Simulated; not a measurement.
## Al(100) / 2 layers Ag(100) / Al(100): conductance against the length of the lead

A convergence study of Al(100) / 2 layers Ag(100) / Al(100) over the length of the lead.

Main program and level: unnamed code; plane-wave DFT, PBE, PAW files; ballistic transport by layer matching (Landauer), zero bias.

Report form: the programs' logs are mostly left out.

### Step 1. The structure

The cell holds 8 atoms: 6 Al and 2 Ag. Cell: a = 2.862 Å, b = 2.862 Å, c = 16.308 Å, α = 90.0°, β = 90.0°, γ = 90.0°. It derives from Al and Ag. Regions: lead, 6 atoms (6 Al); films, 2 atoms (2 Ag). The structure is stacked along c, and the current runs across the ab planes.

### Step 2. Rung 2

This rung of a ladder sets the length of the lead to 6 layers, coarser than advised. Energies from -0.27 to 0.27 eV in steps of 0.036 eV cover the slope of the Fermi function at 300 K, so the program can form a conductance.

File input.yaml:

```yaml
crystal:
  lattice:
    - [2.862347037, 0.0, 0.0]
    - [0.0, 2.862347037, 0.0]
    - [0.0, 0.0, 16.3076565698]
  atoms:
    - { symbol: Al, position: [0.0, 0.0, 0.0620562799] }
    - { symbol: Al, position: [0.5, 0.5, 0.1861688396] }
    - { symbol: Al, position: [0.0, 0.0, 0.3102813993] }
    - { symbol: Ag, position: [0.5, 0.5, 0.4361688396] }
    - { symbol: Ag, position: [0.0, 0.0, 0.5638311604] }
    - { symbol: Al, position: [0.5, 0.5, 0.6897186007] }
    - { symbol: Al, position: [0.0, 0.0, 0.8138311604] }
    - { symbol: Al, position: [0.5, 0.5, 0.9379437201] }
kpoints:
  mp_grid: { grid: [11, 11, 2] }
hamiltonian:
  xc: pbe
scf:
  occupations: { method: fermi_dirac, width: 0.1 }
output:
  transmission:
    leads: [[0, 1]]
    kmesh: [16, 16]
    e_range: [-0.27, 0.27]
    de: 0.036
```

Launch:

```console
> dft run input.yaml --threads 4 --pin off --max-ram 8192MiB --backend cpu --events-out ev --progress --plain --runs-dir out
```

Wall time 8.6 s (4 threads of Intel Xeon 6975P-C (Granite Rapids), shared host); peak memory 0.56 GiB.

The run finished; it serves as a test, and its numbers are not taken as the result.

### Step 3. Rung 3

This rung of a ladder sets the length of the lead to 8 layers.

System of this step: Al(100) / 2 layers Ag(100) / Al(100). The cell holds 10 atoms: 8 Al and 2 Ag. Cell: a = 2.862 Å, b = 2.862 Å, c = 20.356 Å, α = 90.0°, β = 90.0°, γ = 90.0°. It derives from Al and Ag. Regions: lead, 8 atoms (8 Al); films, 2 atoms (2 Ag). The structure is stacked along c, and the current runs across the ab planes.

input.yaml, the sections that differ from step 2:

```yaml
crystal:
  lattice:
    - [2.862347037, 0.0, 0.0]
    - [0.0, 2.862347037, 0.0]
    - [0.0, 0.0, 20.3556265698]
  atoms:
    - { symbol: Al, position: [0.0, 0.0, 0.0497156153] }
    - { symbol: Al, position: [0.5, 0.5, 0.1491468459] }
    - { symbol: Al, position: [0.0, 0.0, 0.2485780766] }
    - { symbol: Al, position: [0.5, 0.5, 0.3480093072] }
    - { symbol: Ag, position: [0.0, 0.0, 0.4488624613] }
    - { symbol: Ag, position: [0.5, 0.5, 0.5511375387] }
    - { symbol: Al, position: [0.0, 0.0, 0.6519906928] }
    - { symbol: Al, position: [0.5, 0.5, 0.7514219234] }
    - { symbol: Al, position: [0.0, 0.0, 0.8508531541] }
    - { symbol: Al, position: [0.5, 0.5, 0.9502843847] }
# kpoints, hamiltonian, scf, output: as in step 2
```

Run time: 9.9 s. Hardware: 4 threads; peak memory 0.65 GiB.

Numbers from this step:

```
free energy                                                                : -19481.3139 eV
energy at zero smearing                                                    : -19481.2559 eV
Fermi energy                                                               : 9.948 eV
cell area                                                                  : 8.193 Å²
step of the lead's potential                                               : 36.3 meV
ballistic conductance of the lead                                          : 1.44e15 S/m²
estimated errors of the lead's conductance                                 : 0, 12, 0.3 % (band edges, k-mesh, distance from neutral)
lead conductance per cell                                                  : 1.526 G₀
conductance of the junction                                                : 4.10e14 S/m²
junction conductance per cell                                              : 0.4337 G₀
estimated errors of the junction's conductance                             : 0.4, 0, 20, 16.5, 1.5 % (energy step, band edges, k-mesh, leads' steps, distance from neutral)
area resistance that the stack adds (contact term taken off, spin by spin) : 1.745 fΩ m²
```

Per spin. Transmission, zone mean against energy, zero at the Fermi level:

```csv
energy (eV),"transmission, zone mean"
-0.270,0.461
-0.234,0.467
-0.198,0.471
-0.162,0.469
-0.126,0.431
-0.090,0.429
-0.054,0.416
-0.018,0.420
0.018,0.441
0.054,0.461
0.090,0.448
0.126,0.462
0.162,0.478
0.198,0.487
0.234,0.496
0.270,0.502
```

The lead's potential steps by 36 meV from period to period, which the log calls too much for a lead. The program estimates the junction's conductance to 20 % from the k-mesh, 1.5 % from the leads' distance from neutral and 16 % from their steps.

### Step 4. Rung 4

This rung of a ladder sets the length of the lead to 12 layers.

System of this step: Al(100) / 2 layers Ag(100) / Al(100). The cell holds 14 atoms: 12 Al and 2 Ag. Cell: a = 2.862 Å, b = 2.862 Å, c = 28.452 Å, α = 90.0°, β = 90.0°, γ = 90.0°. It derives from Al and Ag. Regions: lead, 12 atoms (12 Al); films, 2 atoms (2 Ag). The structure is stacked along c, and the current runs across the ab planes.

File input.yaml:

```yaml
crystal:
  lattice:
    - [2.862347037, 0.0, 0.0]
    - [0.0, 2.862347037, 0.0]
    - [0.0, 0.0, 28.4515665698]
  atoms:
    - { symbol: Al, position: [0.0, 0.0, 0.0355689553] }
    - { symbol: Al, position: [0.5, 0.5, 0.1067068659] }
    - { symbol: Al, position: [0.0, 0.0, 0.1778447766] }
    - { symbol: Al, position: [0.5, 0.5, 0.2489826872] }
    - { symbol: Al, position: [0.0, 0.0, 0.3201205978] }
    - { symbol: Al, position: [0.5, 0.5, 0.3912585085] }
    - { symbol: Ag, position: [0.0, 0.0, 0.4634137319] }
    - { symbol: Ag, position: [0.5, 0.5, 0.5365862681] }
    - { symbol: Al, position: [0.0, 0.0, 0.6087414915] }
    - { symbol: Al, position: [0.5, 0.5, 0.6798794022] }
    - { symbol: Al, position: [0.0, 0.0, 0.7510173128] }
    - { symbol: Al, position: [0.5, 0.5, 0.8221552234] }
    - { symbol: Al, position: [0.0, 0.0, 0.8932931341] }
    - { symbol: Al, position: [0.5, 0.5, 0.9644310447] }
kpoints:
  mp_grid: { grid: [11, 11, 1] }
hamiltonian:
  xc: pbe
scf:
  occupations: { method: fermi_dirac, width: 0.1 }
output:
  transmission:
    leads: [[0, 1]]
    kmesh: [16, 16]
    e_range: [-0.27, 0.27]
    de: 0.036
```

It took 12 s on 4 threads; peak memory 0.72 GiB; 45 s of CPU time.

Numbers from this step:

```
free energy                                                                : -21631.3648 eV
energy at zero smearing                                                    : -21631.2811 eV
Fermi energy                                                               : 9.352 eV
step of the lead's potential                                               : 5.1 meV
lead conductance per cell                                                  : 1.524 G₀
conductance of the junction                                                : 4.09e14 S/m²
junction conductance per cell                                              : 0.4322 G₀
estimated errors of the junction's conductance                             : 0.1, 0, 20.1, 2.4, 1.7 % (energy step, band edges, k-mesh, leads' steps, distance from neutral)
area resistance that the stack adds (contact term taken off, spin by spin) : 1.753 fΩ m²
```

Per spin. Table of transmission, zone mean by energy, zero at the Fermi level:

| energy (eV) | transmission, zone mean |
| --- | --- |
| -0.270 | 0.458 |
| -0.234 | 0.460 |
| -0.198 | 0.482 |
| -0.162 | 0.473 |
| -0.126 | 0.433 |
| -0.090 | 0.430 |
| -0.054 | 0.418 |
| -0.018 | 0.421 |
| 0.018 | 0.436 |
| 0.054 | 0.464 |
| 0.090 | 0.451 |
| 0.126 | 0.456 |
| 0.162 | 0.476 |
| 0.198 | 0.486 |
| 0.234 | 0.495 |
| 0.270 | 0.501 |

The conductance of the junction is 4.1e14 S/m², 0.36 % under the 4.1e14 S/m² of the last finished run, within the error estimates, leads' steps apart, of 20 and 20 %.

### Step 5. Rung 5

This rung of a ladder sets the length of the lead to 16 layers.

System of this step: Al(100) / 2 layers Ag(100) / Al(100). The cell holds 18 atoms: 16 Al and 2 Ag. Its edges and angles: a = 2.862 Å, b = 2.862 Å, c = 36.548 Å, α = 90.0°, β = 90.0°, γ = 90.0°. It derives from Al and Ag. Regions: lead, 16 atoms (16 Al); films, 2 atoms (2 Ag). The structure is stacked along c, and the current runs across the ab planes.

File input.yaml:

```yaml
crystal:
  lattice:
    - [2.862347037, 0.0, 0.0]
    - [0.0, 2.862347037, 0.0]
    - [0.0, 0.0, 36.5475065698]
  atoms:
    - { symbol: Al, position: [0.0, 0.0, 0.0276897823] }
    - { symbol: Al, position: [0.5, 0.5, 0.0830693469] }
    - { symbol: Al, position: [0.0, 0.0, 0.1384489114] }
    - { symbol: Al, position: [0.5, 0.5, 0.193828476] }
    - { symbol: Al, position: [0.0, 0.0, 0.2492080406] }
    - { symbol: Al, position: [0.5, 0.5, 0.3045876051] }
    - { symbol: Al, position: [0.0, 0.0, 0.3599671697] }
    - { symbol: Al, position: [0.5, 0.5, 0.4153467343] }
    - { symbol: Ag, position: [0.0, 0.0, 0.4715182583] }
    - { symbol: Ag, position: [0.5, 0.5, 0.5284817417] }
    - { symbol: Al, position: [0.0, 0.0, 0.5846532657] }
    - { symbol: Al, position: [0.5, 0.5, 0.6400328303] }
    - { symbol: Al, position: [0.0, 0.0, 0.6954123949] }
    - { symbol: Al, position: [0.5, 0.5, 0.7507919594] }
    - { symbol: Al, position: [0.0, 0.0, 0.806171524] }
    - { symbol: Al, position: [0.5, 0.5, 0.8615510886] }
    - { symbol: Al, position: [0.0, 0.0, 0.9169306531] }
    - { symbol: Al, position: [0.5, 0.5, 0.9723102177] }
kpoints:
  mp_grid: { grid: [11, 11, 1] }
hamiltonian:
  xc: pbe
scf:
  occupations: { method: fermi_dirac, width: 0.1 }
output:
  transmission:
    leads: [[0, 1]]
    kmesh: [16, 16]
    e_range: [-0.27, 0.27]
    de: 0.036
```

Elapsed: 15 s, on 4 threads; peak memory 0.94 GiB.

This step gave:

```
free energy                                                                : -23781.4183 eV
energy at zero smearing                                                    : -23781.3081 eV
Fermi energy                                                               : 9.035 eV
step of the lead's potential                                               : 3.5 meV
estimated errors of the lead's conductance                                 : 0, 12, 0.2 % (band edges, k-mesh, distance from neutral)
lead conductance per cell                                                  : 1.526 G₀
conductance of the junction                                                : 4.10e14 S/m²
junction conductance per cell                                              : 0.4333 G₀
estimated errors of the junction's conductance                             : 0.2, 0, 20, 1.6, 1.2 % (energy step, band edges, k-mesh, leads' steps, distance from neutral)
area resistance that the stack adds (contact term taken off, spin by spin) : 1.747 fΩ m²
```

Per spin. Table of transmission, zone mean by energy, zero at the Fermi level:

```
energy (eV)  transmission, zone mean
     -0.270                    0.455
     -0.234                    0.461
     -0.198                    0.480
     -0.162                    0.473
     -0.126                    0.433
     -0.090                    0.429
     -0.054                    0.416
     -0.018                    0.416
      0.018                    0.444
      0.054                    0.464
      0.090                    0.450
      0.126                    0.467
      0.162                    0.477
      0.198                    0.487
      0.234                    0.495
      0.270                    0.501
```

The conductance of the junction is 4.1e14 S/m², 0.25 % over the 4.1e14 S/m² of the last finished run, within the error estimates, leads' steps apart, of 20 and 20 %.

### Step 6. The ladder

Times are for 4 threads of Intel Xeon 6975P-C (Granite Rapids), shared host. The runs compared:

```csv
no.,rung (layers),conductance of the junction (S/m²),"area resistance that the stack adds (contact term taken off, spin by spin) (fΩ m²)",time,memory (GiB)
1,8,4.10e14,1.745,9.9 s,0.65
2,12,4.09e14,1.753,12 s,0.72
3,16,4.10e14,1.747,15 s,0.94
```

The runs together. The transmission, zone mean by energy, zero at the Fermi level:

| energy (eV) | 8 | 12 | 16 |
| --- | --- | --- | --- |
| -0.270 | 0.461 | 0.458 | 0.455 |
| -0.234 | 0.467 | 0.460 | 0.461 |
| -0.198 | 0.471 | 0.482 | 0.480 |
| -0.162 | 0.469 | 0.473 | 0.473 |
| -0.126 | 0.431 | 0.433 | 0.433 |
| -0.090 | 0.429 | 0.430 | 0.429 |
| -0.054 | 0.416 | 0.418 | 0.416 |
| -0.018 | 0.420 | 0.421 | 0.416 |
| 0.018 | 0.441 | 0.436 | 0.444 |
| 0.054 | 0.461 | 0.464 | 0.464 |
| 0.090 | 0.448 | 0.451 | 0.450 |
| 0.126 | 0.462 | 0.456 | 0.467 |
| 0.162 | 0.478 | 0.476 | 0.477 |
| 0.198 | 0.487 | 0.486 | 0.487 |
| 0.234 | 0.496 | 0.495 | 0.495 |
| 0.270 | 0.502 | 0.501 | 0.501 |

### Step 7. What came out

```json
{"conductance, length of the lead 8": "0.4102×10¹⁵ S/m²", "conductance, length of the lead 12": "0.4087×10¹⁵ S/m²", "conductance, length of the lead 16": "0.4098×10¹⁵ S/m²"}
```

Over the ladder the conductance spans 1.3 %. Distance from the last rung (16, 15 s): 6: 1.1 % in 8.6 s; 8: 0.11 % in 9.9 s; 12: 0.25 % in 12 s. From 6 on, every rung lies within 2 % of the last, at 57 % of its time. That rung is coarser than advised, so other results of it aren't to be trusted. The area resistance, a difference of two terms and so more sensitive, spans 1.75 to 1.75 fΩ m² over the rungs at advised settings. The last rung is a reference, not a proven limit, and errors from the settings that all rungs share don't show in this ladder. Among the rungs at advised settings, a lead's potential steps by up to 36 meV from period to period, which the log calls too much, so longer leads could move the result. Among the rungs at advised settings, the program's error estimate for the conductance, leads' steps apart, is near 20 %. Ag(100) is compressed by 0.94 % in plane to fit Al(100), at its own atomic volume.

[Logs are printed without paths, hosts, clocks, repeated set-up lines and the standing remarks that a program may print on its own settings, such as how far it seeks lower states.]

[Hosts, paths, dates, database ids (printed as entryN), source tags and the programs' standing remarks are cut or masked in the printed files.]
